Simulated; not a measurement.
Entries from a set of simulations; values are calculated unless marked as measured.

**Molecular dynamics of generalised stacking fault on (110) of a LiCl-LiBr solid solution (56 atoms)**

The cell holds 56 atoms: 28 Li, 10 Br and 18 Cl. Cell: a = 7.448 Å, b = 5.266 Å, c = 26.296 Å, α = 90.0°, β = 87.3°, γ = 90.0°. It derives from LiCl and LiBr. rock-salt LiCl (a = 5.2663 A), cell with z along [110], 2 x 1 x 7 periods; the third cell vector is tilted by 0.333 of 1/2[1-10] and lengthened by 0.2 A, so the cell holds one fault; displaced by a Gaussian of 0.01 A; 10 of 28 Cl sites given to Br at random (lattice constant by Vegard's rule between LiCl and LiBr). The structure's axis is c.

```
method                                           : Kohn-Sham DFT, PBE, PAW (set soft_2), plane waves
program                                          : unnamed code
settings of one run                              : cutoff 420 eV, 2×3×1 k-mesh, Fermi-Dirac occupations, smearing width 0.025 eV, threads 4, repeats 1×1×1
cost                                             : 5 runs, 8.8 min in all on 4 threads of Arm Neoverse V2, shared host (the runs of this entry)
notes                                            : The run spans 0.09 ps, too short for its means to be equilibrium values. The pressure of 2.8 GPa is that of one thermal frame at a volume set beforehand, without the kinetic term. The host structure and its lattice constant were typed by rule, without a check against the phase diagram.
mean temperature, second half                    : 703.5 K
temperature swing, second half                   : 97.03 K
mean pressure, second half                       : 4.441 GPa
free energy per atom                             : -947.9398 eV/atom
density                                          : 2.63 g/cm³
pressure                                         : 2.797 GPa
r.m.s. force component                           : 0.4603 eV/Å
spacing of highest filled and lowest empty level : 4.461 eV
wall time of the 4 DFT runs                      : 8.8 min
```

Over the second half of 86 fs the temperature averages 703 K, rising from about 589 to 830 K (means over the first and last quarter of that half). The mean temperature of 703 K lies well off the 900 K of the input, so the thermostat hasn't yet brought the run to equilibrium.

[Logs are printed without paths, hosts, clocks, repeated set-up lines and the standing remarks that a program may print on its own settings, such as how far it seeks lower states.]

[Hosts, paths, dates, database ids (printed as entryN), source tags and the programs' standing remarks are cut or masked in the printed files.]
